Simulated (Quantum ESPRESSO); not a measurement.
**Near-edge structure at the Mo L₃ edge of Mo (Im-3m)**

Aim: the near-edge shape at the Mo L₃ edge of Mo (Im-3m), and what the core hole does to it.

Main program and level: Quantum ESPRESSO 7.5; X-ray absorption near-edge structure, plane-wave PAW PBE, one-electron final states by a Lanczos continued fraction.

## 1. The structure

It takes space group Im-3m (No. 229, cubic). Conventional cell: a = 3.147 Å, b = 3.147 Å, c = 3.147 Å, α = 90.00°, β = 90.00°, γ = 90.00°. Mo has 8 Mo at 2.73 Å nearest.

## 2. The field without a hole

A plain self-consistent run shows whether there is a gap, which decides the set-up of the core-hole run.

The PAW data sets are made with ld1.x, with reconstruction data.

scf.in reads:

```
&control
   calculation='scf', prefix='x', pseudo_dir='../pp', outdir='tmp', tprnfor=.true.
/
&system
   ibrav=0, nat=1, ntyp=1, nbnd=11
   ecutwfc=51, ecutrho=340
   occupations='smearing', smearing='mv', degauss=0.015
/
&electrons
   conv_thr=1.0e-08, electron_maxstep=120
   mixing_beta=0.5
/
ATOMIC_SPECIES
Mo3 1.0 Mo.pbe-spn-kjpaw.UPF
CELL_PARAMETERS angstrom
  -1.57341500 1.57341500 1.57341500
  1.57341500 -1.57341500 1.57341500
  1.57341500 1.57341500 -1.57341500
ATOMIC_POSITIONS crystal
Mo3  0.00000000 0.00000000 0.00000000
K_POINTS automatic
12 12 12 0 0 0
```

On the command line:

```console
OMP_NUM_THREADS=1 mpirun --oversubscribe --bind-to none -np 4 pw.x -nk 4 -in scf.in > scf.out
```

Log:

```text
     [... banner and references ...]
using ibrav=0 with symmetry is DISCOURAGED, use correct ibrav instead

     G-vector sticks info
     --------------------

     Using Slab Decomposition

     bravais-lattice index     =            0
     lattice parameter (alat)  =       5.1499  a.u.
     unit-cell volume          =     105.1445 (a.u.)^3
     number of atoms/cell      =            1
     number of atomic types    =            1
     number of electrons       =        14.00
     number of Kohn-Sham states=           11
     kinetic-energy cutoff     =      51.0000  Ry
     charge density cutoff     =     340.0000  Ry
     scf convergence threshold =      1.0E-08
     mixing beta               =       0.5000
     number of iterations used =            8  plain     mixing
     Exchange-correlation= SLA  PW   PBX  PBC
                           (   1   4   3   4   0   0   0)

     celldm(1)=   5.149947  celldm(2)=   0.000000  celldm(3)=   0.000000
     celldm(4)=   0.000000  celldm(5)=   0.000000  celldm(6)=   0.000000

     crystal axes: (cart. coord. in units of alat)
               a(1) = (  -0.577350   0.577350   0.577350 )
               a(2) = (   0.577350  -0.577350   0.577350 )
               a(3) = (   0.577350   0.577350  -0.577350 )

     reciprocal axes: (cart. coord. in units 2 pi/alat)
               b(1) = ( -0.000000  0.866025  0.866025 )
               b(2) = (  0.866025 -0.000000  0.866025 )
               b(3) = (  0.866025  0.866025  0.000000 )

     PseudoPot. #1 for Mo:     Pseudo is Projector augmented-wave + core cor, Zval = 14.0

     atomic species   valence    mass     pseudopotential
     Mo3              14.00     1.00000     Mo( 1.00)

     48 Sym. Ops., with inversion, found

   Cartesian axes

     site n.     atom                  positions (alat units)
         1        Mo3    tau(   1) = (   0.0000000   0.0000000   0.0000000  )

     number of k points=    72  Marzari-Vanderbilt smearing, width (Ry)=  0.0150
                       cart. coord. in units 2pi/alat
        k(    1) = (   0.0000000   0.0000000   0.0000000), wk =   0.0011574
        k(    2) = (   0.0721688   0.0721688   0.0000000), wk =   0.0138889
        k(    3) = (   0.1443376   0.1443376   0.0000000), wk =   0.0138889
        k(    4) = (   0.2165064   0.2165064   0.0000000), wk =   0.0138889
        k(    5) = (   0.2886751   0.2886751   0.0000000), wk =   0.0138889
[...]
k(   70) = (   0.0000000   0.0000000   0.7216878), wk =   0.0069444
        k(   71) = (  -0.8660254  -0.0721688  -0.0721688), wk =   0.0138889
        k(   72) = (  -0.8660254  -0.8660254  -0.8660254), wk =   0.0011574

     Dense  grid:    11057 G-vectors     FFT dimensions: (  32,  32,  32)

     Smooth grid:     5233 G-vectors     FFT dimensions: (  24,  24,  24)

     Initial potential from superposition of free atoms

     starting charge      13.9991, renormalised to      14.0000
     Starting wfcs are   10 randomized atomic wfcs +    1 random wfcs
     Checking if some PAW data can be deallocated...

     per-process dynamical memory:    16.8 Mb

     Self-consistent Calculation

     iteration #  1     ecut=    51.00 Ry     beta= 0.50
     Davidson diagonalization with overlap
     ethr =  1.00E-02,  avg # of iterations =  3.2

     Threshold (ethr) on eigenvalues was too large:
     Diagonalizing with lowered threshold

     Davidson diagonalization with overlap
     ethr =  2.51E-04,  avg # of iterations =  1.8

     total energy              =    -363.90819166 Ry
     estimated scf accuracy    <       0.03740379 Ry

     iteration #  2     ecut=    51.00 Ry     beta= 0.50
     Davidson diagonalization with overlap
     ethr =  2.67E-04,  avg # of iterations =  2.1

     total energy              =    -363.91388421 Ry
     estimated scf accuracy    <       0.00147599 Ry

     iteration #  3     ecut=    51.00 Ry     beta= 0.50
[...]
estimated scf accuracy    <       0.00000002 Ry

     iteration #  7     ecut=    51.00 Ry     beta= 0.50
     Davidson diagonalization with overlap
     ethr =  1.26E-10,  avg # of iterations =  1.0

     End of self-consistent calculation

          k = 0.0000 0.0000 0.0000 (   627 PWs)   bands (ev):

   -39.8521 -13.1163 -13.1163 -13.1163  14.1971  20.0710  20.0710  20.0710
    23.1067  23.1067  36.4240

          k = 0.0722 0.0722 0.0000 (   651 PWs)   bands (ev):

   -39.8358 -13.2180 -13.1480 -13.1175  14.5013  19.9001  20.0391  20.3602
    22.8688  23.1127  36.6398

          k = 0.1443 0.1443 0.0000 (   649 PWs)   bands (ev):

   -39.7874 -13.4889 -13.2324 -13.1196  15.3033  19.4658  19.8903  21.2005
    22.5350  23.1537  36.9347

          k = 0.2165 0.2165 0.0000 (   644 PWs)   bands (ev):

   -39.7206 -13.8474 -13.3458 -13.1224  16.1653  18.9342  19.8716  22.5024
    22.5776  23.2704  36.3693

          k = 0.2887 0.2887 0.0000 (   656 PWs)   bands (ev):

   -39.6539 -14.1942 -13.4572 -13.1255  16.4032  18.4577  20.7305  22.9038
    23.4673  24.0800  35.0556

[...]
k =-0.4330-0.4330 0.0000 (   654 PWs)   bands (ev):

[...]
k =-0.0000-0.0000 0.1443 (   639 PWs)   bands (ev):

[...]
k = 0.0000-0.0722 0.2165 (   645 PWs)   bands (ev):

[...]
k = 0.0000-0.1443 0.2887 (   641 PWs)   bands (ev):

[...]
k = 0.0722-0.0722 0.2887 (   644 PWs)   bands (ev):

[...]
k =-0.0000-0.2165 0.3608 (   648 PWs)   bands (ev):

[...]
k = 0.0722-0.1443 0.3608 (   648 PWs)   bands (ev):

[...]
k = 0.0000-0.2887 0.4330 (   645 PWs)   bands (ev):

[...]
k =-0.8660-0.3608-0.3608 (   648 PWs)   bands (ev):

[...]
k =-0.7939-0.2887-0.3608 (   644 PWs)   bands (ev):

[...]
k =-0.7217-0.2165-0.3608 (   645 PWs)   bands (ev):

[...]
k =-0.7217-0.2887-0.2887 (   654 PWs)   bands (ev):

[...]
k =-0.6495-0.2165-0.2887 (   639 PWs)   bands (ev):

[...]
k =-0.0000-0.1443 0.4330 (   646 PWs)   bands (ev):

[...]
k = 0.4330 0.4330 0.4330 (   664 PWs)   bands (ev):

[...]
k = 0.0000 0.0000 0.4330 (   639 PWs)   bands (ev):

[...]
k =-0.0000-0.0722 0.5052 (   646 PWs)   bands (ev):

[...]
k = 0.0000-0.1443 0.5774 (   649 PWs)   bands (ev):

[...]
k = 0.0722-0.0722 0.5774 (   652 PWs)   bands (ev):

[...]
k =-0.0000-0.0000 0.5774 (   655 PWs)   bands (ev):

[...]
k = 0.0000-0.0722 0.6495 (   654 PWs)   bands (ev):

[...]
k =-0.7939-0.0722-0.1443 (   653 PWs)   bands (ev):

[...]
k = 0.0000 0.0000 0.7217 (   650 PWs)   bands (ev):

   -39.4235 -14.0913 -14.0227 -14.0227  16.3043  16.4900  24.0637  24.0637
    24.9338  29.0575  32.5787

          k =-0.8660-0.0722-0.0722 (   664 PWs)   bands (ev):

   -39.4111 -14.1206 -14.0564 -14.0286  16.1637  16.2233  24.3866  24.5879
    25.4847  30.4289  30.9504

          k =-0.8660-0.8660-0.8660 (   682 PWs)   bands (ev):

   -39.3993 -14.0903 -14.0903 -14.0903  15.9780  15.9780  25.4366  25.4366
    25.4366  30.5391  30.5391

     the Fermi energy is    21.3546 ev

!    total energy              =    -363.91393471 Ry
     total all-electron energy =     -8098.041873 Ry
     estimated scf accuracy    <          4.0E-09 Ry
     smearing contrib. (-TS)   =       0.00035093 Ry
     internal energy E=F+TS    =    -363.91428563 Ry

     The total energy is F=E-TS. E is the sum of the following terms:
     one-electron contribution =     -14.80744954 Ry
     hartree contribution      =      17.69984026 Ry
     xc contribution           =     -19.48327127 Ry
     ewald contribution        =    -119.94822844 Ry
     one-center paw contrib.   =    -227.37517664 Ry

     convergence has been achieved in   7 iterations

     Forces acting on atoms (cartesian axes, Ry/au):

     atom    1 type  1   force =     0.00000000    0.00000000    0.00000000

     Total force =     0.000000     Total SCF correction =     0.000000

     XML data file, charge density, pseudopotentials, collected wavefunctions

=------------------------------------------------------------------------------=
   JOB DONE.
=------------------------------------------------------------------------------=
```

Wall time 3.3 s (4 MPI ranks of AMD EPYC 9R14 (Zen 4), shared host); peak memory 0.06 GiB.

Absorbing atoms carry a label of their own (element plus a letter or digit), as the spectrum program needs them as separate species.

The mesh shows no gap, so the system is treated as a metal and the core electron is put at the Fermi level (neutral cell).

## 3. Spectrum without a core hole, Mo atom 1

Without a hole the spectrum is the empty density of states of the right symmetry on the absorber, weighted by matrix elements. It needs only the small cell and serves as the baseline.

The absorber has 8 Mo at 2.73 Å and 6 Mo at 3.15 Å (cube and octahedron, as in bcc, site symmetry m-3m).

xspectra.in reads:

```
&input_xspectra
   calculation='xanes_dipole', edge='L3'
   prefix='x', outdir='tmp', xiabs=1, xe0=21.3546
   xonly_plot=.false., x_save_file='xanes.sav'
   xniter=3000, xcheck_conv=20, xerror=0.005
   xcoordcrys=.false., xepsilon(1)=1, xepsilon(2)=0, xepsilon(3)=0
/
&plot
   xnepoint=413, xemin=-10, xemax=45, terminator=.true., cut_occ_states=.true.
   xgamma=0.4
/
&pseudos
   filecore='../Mo.wfc'
/
&cut_occ
   cut_desmooth=0.1, cut_stepl=0.05, cut_stepu=0.05, cut_ierror=1e-5
/
10 10 10 0 0 0
```

On the command line:

```console
OMP_NUM_THREADS=1 mpirun --oversubscribe --bind-to none -np 4 xspectra.x -nk 4 -in xspectra.in > xspectra.out
```

Log:

```text
     [... banner and references ...]
Reading input_file

     calculation: xanes_dipole

     xepsilon  [cartesian coordinates]:   1.000000   0.000000   0.000000

     xonly_plot: FALSE
        => complete calculation: Lanczos + spectrum plot

     filecore (core-wavefunction file): ../Mo.wfc

     main plot parameters:
        cut_occ_states: TRUE
        gamma_mode:  constant
        -> using xgamma [eV]:  0.40
        xemin [eV]: -10.00
        xemax [eV]:  45.00
        xnepoint:  413
        xe0 [eV]:  21.354600 (energy zero read in input file)

[...]
Results of STEP 1 successfully written in x_save_file
     x_save_file name:
     ->  xanes.sav
     x_save_file version:  2

     ... End STEP 1 ...

     ... Begin STEP 2 ...

     The spectrum is calculated using the following parameters:
        xe0 [eV]:   21.3546
        the occupied states are elimintate from the spectrum
        xemin [eV]: -10.00
        xemax [eV]:  45.00
        xnepoint:  413
        constant broadening parameter [eV]:    0.400
        Core level energy [eV]:  -2520.
         (from electron binding energy of neutral atoms in X-ray data booklet)

     Cross-section successfully written in xanes.dat

     ... End STEP 2 ...

                                END JOB XSpectra
```

Run time: 27 s. Hardware: 4 MPI ranks; peak memory 0.15 GiB.

The core hole lives too briefly for so narrow a line (tabulated full width 1.8 eV). The run keeps xgamma small, and the tables are broadened afterwards: Lorentzian half width 0.89 eV up to 4 eV, rising linearly to 1.75 eV at 25 eV (not a setting of the program: the run's 0.4 eV curve was folded afterwards with a further Lorentzian).

The Mo L₃ spectrum, Mo atom 1, no core hole (energy from the energy zero of the input (xe0, at the border of filled and empty states); intensity scaled to a mean of 1 over the first 20 eV; folded afterwards to Lorentzian half width 0.89 eV up to 4 eV, rising linearly to 1.75 eV at 25 eV; the points at xe0, where the cut of filled states can leave a spike, are interpolated):

| E (eV) | intensity |
| --- | --- |
| -2.00 | 0.28 |
| -1.25 | 0.44 |
| -0.50 | 0.79 |
| 0.25 | 1.44 |
| 1.00 | 2.11 |
| 1.75 | 2.67 |
| 2.50 | 2.73 |
| 3.25 | 2.17 |
| 4.00 | 1.65 |
| 4.75 | 1.13 |
| 5.50 | 0.88 |
| 6.25 | 0.77 |
| 7.00 | 0.63 |
| 7.75 | 0.56 |
| 8.50 | 0.52 |
| 9.25 | 0.48 |
| 10.00 | 0.51 |
| 10.75 | 0.61 |
| 11.50 | 0.71 |
| 12.25 | 0.75 |
| 13.00 | 0.75 |
| 13.75 | 0.75 |
| 14.50 | 0.71 |
| 15.25 | 0.68 |
| 16.00 | 0.66 |
| 16.75 | 0.63 |
| 17.50 | 0.60 |
| 18.25 | 0.61 |
| 19.00 | 0.63 |
| 19.75 | 0.63 |
| 20.50 | 0.58 |
| 21.25 | 0.51 |
| 22.00 | 0.47 |
| 22.75 | 0.45 |
| 23.50 | 0.46 |
| 24.25 | 0.48 |
| 25.00 | 0.50 |
| 25.75 | 0.50 |
| 26.50 | 0.52 |
| 27.25 | 0.53 |
| 28.00 | 0.53 |
| 28.75 | 0.53 |
| 29.50 | 0.52 |
| 30.25 | 0.51 |
| 31.00 | 0.51 |
| 31.75 | 0.51 |

Main maxima below 30 eV (height): 2.1 eV (2.80), 13.0 eV (0.75) and 28.2 eV (0.53). At an L edge the dipole rule selects empty d (and weakly s) states on the absorber, and the strong line at the onset measures the empty part of its d band.

## 4. Supercell without a hole, the energy reference

The photon energy needs a difference of total energies, so the cell and mesh of the coming hole run are first run without a hole.

scf.in reads:

```
&control
   calculation='scf', prefix='x', pseudo_dir='../pp', outdir='tmp', tprnfor=.true.
/
&system
   ibrav=0, nat=8, ntyp=1, nbnd=69
   ecutwfc=51, ecutrho=340
   occupations='smearing', smearing='mv', degauss=0.015
/
&electrons
   conv_thr=8.0e-08, electron_maxstep=120
   mixing_beta=0.5
/
ATOMIC_SPECIES
Mo 1.0 Mo.pbe-spn-kjpaw.UPF
CELL_PARAMETERS angstrom
  -3.14683000 3.14683000 3.14683000
  3.14683000 -3.14683000 3.14683000
  3.14683000 3.14683000 -3.14683000
ATOMIC_POSITIONS crystal
Mo   0.00000000 0.00000000 0.00000000
Mo   0.00000000 0.00000000 0.50000000
Mo   0.00000000 0.50000000 0.00000000
Mo   0.50000000 0.00000000 0.00000000
Mo   0.00000000 0.50000000 0.50000000
Mo   0.50000000 0.00000000 0.50000000
Mo   0.50000000 0.50000000 0.00000000
Mo   0.50000000 0.50000000 0.50000000
K_POINTS automatic
6 6 6 0 0 0
```

On the command line:

```console
OMP_NUM_THREADS=1 mpirun --oversubscribe --bind-to none -np 4 pw.x -nk 4 -in scf.in > scf.out
```

Log:

```text
     [... banner and references ...]
[banner, memory and clock lines left out]
Found identity + ( -0.0000 -0.0000 -0.5000) symmetry
     This is a supercell, fractional translations are disabled
     using ibrav=0 with symmetry is DISCOURAGED, use correct ibrav instead

     G-vector sticks info

     bravais-lattice index     =            0
     lattice parameter (alat)  =      10.2999  a.u.
     unit-cell volume          =     841.1558 (a.u.)^3
[...]
atom    1 type  1   force =     0.00000000    0.00000000   -0.00000000
     atom    2 type  1   force =    -0.00000000   -0.00000000   -0.00000000
     atom    3 type  1   force =     0.00000000    0.00000000    0.00000000
[...]
atom    7 type  1   force =    -0.00000000   -0.00000000   -0.00000000
     atom    8 type  1   force =     0.00000000    0.00000000   -0.00000000

     Total force =     0.000000     Total SCF correction =     0.000000

     XML data file, charge density, pseudopotentials, collected wavefunctions
[key lines of the parts left out:]
!    total energy              =   -2911.31147765 Ry
the Fermi energy is    21.3547 ev
convergence has been achieved in  12 iterations
```

Run time: 42 s. Hardware: 4 MPI ranks; peak memory 0.21 GiB; 2.7 min of CPU time.

Reference energy: -881435.781 eV with the cores included.

## 5. The atom with a core hole

The final state has one core electron fewer, so a PAW data set is made for an atom with that hole.

Mo.pbe-spn-kjpaw-2pch.ld1.in reads:

```
&input
   title='Mo', zed=42., rel=1, iswitch=3, dft='PBE',
   config='1s2 2s2 2p5 3s2 3p6 3d10 4s2 4p6 5s2 5p0 4d5'
/
&inputp
   file_pseudopw='Mo.pbe-spn-kjpaw-2pch.UPF', author='',
   lpaw=.true.,
   pseudotype=3,
   lloc=-1,
   rcloc=1.4,
   which_augfun='PSQ',
   rmatch_augfun_nc=.true.,
   nlcc=.true.,
   new_core_ps=.true.,
   rcore=1.2,
   tm=.true.,
   zval=15,
   lgipaw_reconstruction=.true., use_paw_as_gipaw=.true.
/
6
4S  1  0  2.00  0.00  1.10  1.15  0.0
5S  2  0  2.00  0.00  1.10  1.15  0.0
4P  2  1  6.00  0.00  1.00  1.60  0.0
5P  3  1  0.00  -2.50  1.00  1.60  0.0
4D  3  2  5.00  0.00  1.30  1.60  0.0
4D  3  2  0.00  1.00  1.30  1.60  0.0
```

On the command line:

```console
ld1.x < Mo.pbe-spn-kjpaw-2pch.ld1.in > Mo.pbe-spn-kjpaw-2pch.ld1.out
```

Log:

```text
     [... banner and references ...]
PAW data will be used for GIPAW calculation
     --------------------------- All-electron run ----------------------------

     Mo
     scalar relativistic calculation

     atomic number is 42.00
     dft =PBE   lsd =0 sic =0 latt =0  beta=0.20 tr2=1.0E-14
     Exchange-correlation= PBE
                           (   1   4   3   4   0   0   0)
     mesh =1229 r(mesh) = 100.71859 a.u. xmin = -7.00 dx = 0.01250
     1 Ry =  13.60569312 eV, c = 137.03599908

     n l     nl                  e(Ry)          e(Ha)          e(eV)
     1 0     1S 1( 2.00)     -1468.3737      -734.1868    -19978.2416
     2 0     2S 1( 2.00)      -212.3641      -106.1821     -2889.3612
     2 1     2P 1( 5.00)      -191.3713       -95.6857     -2603.7398
[...]
3 2     3D 1(10.00)       -18.5534        -9.2767      -252.4313
[...]
final scf error:  8.9E-15 reached in  32 iterations

     Etot =   -7910.071384 Ry,   -3955.035692 Ha, -107622.003833 eV

     Ekin =    8158.466098 Ry,    4079.233049 Ha,  111001.586077 eV
     Encl =  -19019.667168 Ry,   -9509.833584 Ha, -258775.754791 eV
     Eh   =    3189.941690 Ry,    1594.970845 Ha,   43401.367709 eV
     Exc  =    -238.812003 Ry,    -119.406002 Ha,   -3249.202828 eV

     normalization and overlap integrals

     s(1S/1S) =  1.000000  <r> =   0.0351  <r2> =    0.0017  r(max) =   0.0229
     s(1S/2S) = -0.009101
     s(1S/3S) = -0.003712
     s(1S/4S) = -0.001538
[...]
s(2S/2S) =  1.000000  <r> =   0.1526  <r2> =    0.0274  r(max) =   0.1287
[...]
s(2P/2P) =  1.000000  <r> =   0.1326  <r2> =    0.0215  r(max) =   0.1028
     s(2P/3P) = -0.001850
     s(2P/4P) = -0.000677
     s(2P/5P) = -0.000142
[...]
Encl =  -19019.667168 Ry,   -9509.833584 Ha, -258775.754791 eV
     Eh   =    3189.941690 Ry,    1594.970845 Ha,   43401.367709 eV
     Exc  =    -238.812003 Ry,    -119.406002 Ha,   -3249.202828 eV

     normalization and overlap integrals

[...]
s(3S/5S) = -0.000168
[...]
s(3P/5P) = -0.000099
     s(3D/3D) =  1.000000  <r> =   0.3988  <r2> =    0.1907  r(max) =   0.3127
     s(3D/4D) = -0.000273
     s(4S/4S) =  1.000000  <r> =   1.0711  <r2> =    1.3000  r(max) =   0.9630
     s(4S/5S) = -0.000096
     s(4P/4P) =  1.000000  <r> =   1.1818  <r2> =    1.6010  r(max) =   1.0251
     s(4P/5P) = -0.000055
     s(5S/5S) =  1.000000  <r> =   3.3539  <r2> =   12.9322  r(max) =   2.7866
     s(5P/5P) =  1.000000  <r> =   4.8133  <r2> =   27.3666  r(max) =   3.7148
     s(4D/4D) =  1.000000  <r> =   1.7046  <r2> =    3.5762  r(max) =   1.2679

     ------------------------ End of All-electron run ------------------------

     ---------------------- Testing the pseudopotential ----------------------

     Mo
     scalar relativistic calculation

     atomic number is 42.00   valence charge is 15.00
     dft = SLA  PW   PBX  PBC   lsd =0 sic =0 latt =0  beta=0.20 tr2=1.0E-14
     mesh =1229 r(mesh) = 100.71859 xmin = -7.00 dx = 0.01250

     n l     nl             e AE (Ry)        e PS (Ry)    De AE-PS (Ry)
[...]
2 1     4P   1( 6.00)       -3.28030       -3.28026       -0.00004
     3 2     4D   1( 5.00)       -0.51252       -0.51250       -0.00002

     eps = 2.0E-15  iter =  6

     Etot =   -7910.071384 Ry,   -3955.035692 Ha, -107622.003833 eV
     Etotps =  -377.118456 Ry,    -188.559228 Ha,   -5130.957978 eV

     Ekin =     221.930261 Ry,     110.965131 Ha,    3019.515027 eV
     Encl =    -492.608652 Ry,    -246.304326 Ha,   -6702.282143 eV
     Ehrt =     132.372204 Ry,      66.186102 Ha,    1801.015579 eV
     Ecxc =    -238.812269 Ry,    -119.406134 Ha,   -3249.206441 eV
     (Ecc =      -1.809292 Ry,      -0.904646 Ha,     -24.616668 eV)

     ---------------------- End of pseudopotential test ----------------------
```

Run time: 1.6 s. Hardware: 1 MPI rank; peak memory 0.13 GiB.

[end of part 1 of 3]

[Banner, clock and machine lines of the logs are left out without a mark of their own.]

[Logs are printed without paths, hosts, clocks, repeated set-up lines and the standing remarks that a program may print on its own settings, such as how far it seeks lower states.]

[Hosts, paths, dates, database ids (printed as entryN), source tags and the programs' standing remarks are cut or masked in the printed files.]

[Lists of maxima count a maximum above −3 eV only where it reaches 4 % of the highest in the window and stands out from its surroundings by 2 % of it (1.5 % where it reaches 55 %); shoulders and weaker maxima are passed over, and of the rest the first, up to two pre-edge ones and the few strongest are named.]
